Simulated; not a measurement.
**NaF (model cell, started as zinc blende): phonons and vibrational spectra**

It takes space group F-43m (No. 216, cubic). The conventional cell has a = 5.090 Å, b = 5.090 Å, c = 5.090 Å, α = 90.00°, β = 90.00°, γ = 90.00°. Nearest to Na lie 4 F at 2.20 Å. Nearest to F lie 4 Na at 2.20 Å. Farther neighbours and most contacts between anions are not listed.

```yaml
method: DFT PBEsol, scalar-relativistic, plane waves, PAW; PAW set soft_1
program: unnamed code
settings_of_one_run: cutoff 420 eV, 8×8×8 k-mesh, 4×4×4 q-mesh, fixed occupations, PAW set soft 1
cost: 4 runs, 69 s in all on 4 threads of Intel Xeon Platinum 8488C (Sapphire Rapids), shared host (the runs of this entry)
notes: The structure was built from a prototype and need not be the compound’s stable phase. The program’s warnings: phonon interpolation lacks quadrupole term. The program warns that the interpolation holds no quadrupole term, so branches close to Γ can be off in this crystal. The PAW files were made for PBE and serve the other functionals too. The starting cell was built on a prototype and not taken from a measurement, so the phase need not exist. With the macroscopic field of the longitudinal modes the top of the zone-centre spectrum lies at 396 cm⁻¹, against 279 cm⁻¹ without it. Averaged over orientations, the strongest Raman line at 532 nm and 300 K is at 278 cm⁻¹, among the modes without the field; their longitudinal partners can be Raman active too. These are harmonic frequencies at zero temperature: anharmonic shifts, linewidths and thermal expansion are left out.
space_group_after_relaxation_within_0p01_a: F-43m
volume_per_atom: 16.5 Å³
gap_on_the_k_mesh: 5.53 eV
highest_optical_mode_at_the_zone_centre_no_lo_to_term: 279 cm⁻¹
top_of_the_zone_centre_spectrum_with_the_field: 396 cm⁻¹
lowest_optical_zone_centre_mode: 279 cm⁻¹
mean_high_frequency_dielectric_constant: 1.71
mean_static_dielectric_constant: 3.46
largest_born_charge_third_of_the_trace: 0.973 e
lowest_mode_on_the_q_mesh_acoustic_modes_at_gamma_apart: 44.4 cm⁻¹
highest_frequency_on_the_path_or_at_a_solved_wavevector: 396 cm⁻¹
zero_point_energy_per_atom: 39.9 meV
heat_capacity_at_300_k: 22.6 J/(mol atoms K)
vibrational_entropy_at_300_k: 28.7 J/(mol atoms K)
debye_temperature_second_moment: 433 K
imaginary_modes_on_the_4x4x4_q_mesh: none
```

The structure is a minimum as far as tested: no mode is imaginary at the 8 irreducible wavevectors of the 4×4×4 mesh, and the softest away from the acoustic zeros lies at 44 cm⁻¹. Without the field, the optical modes at Γ form one degenerate level at 279 cm⁻¹.

[Logs are printed without paths, hosts, clocks, repeated set-up lines and the standing remarks that a program may print on its own settings, such as how far it seeks lower states.]

[Hosts, paths, dates, database ids (printed as entryN), source tags and the programs' standing remarks are cut or masked in the printed files.]
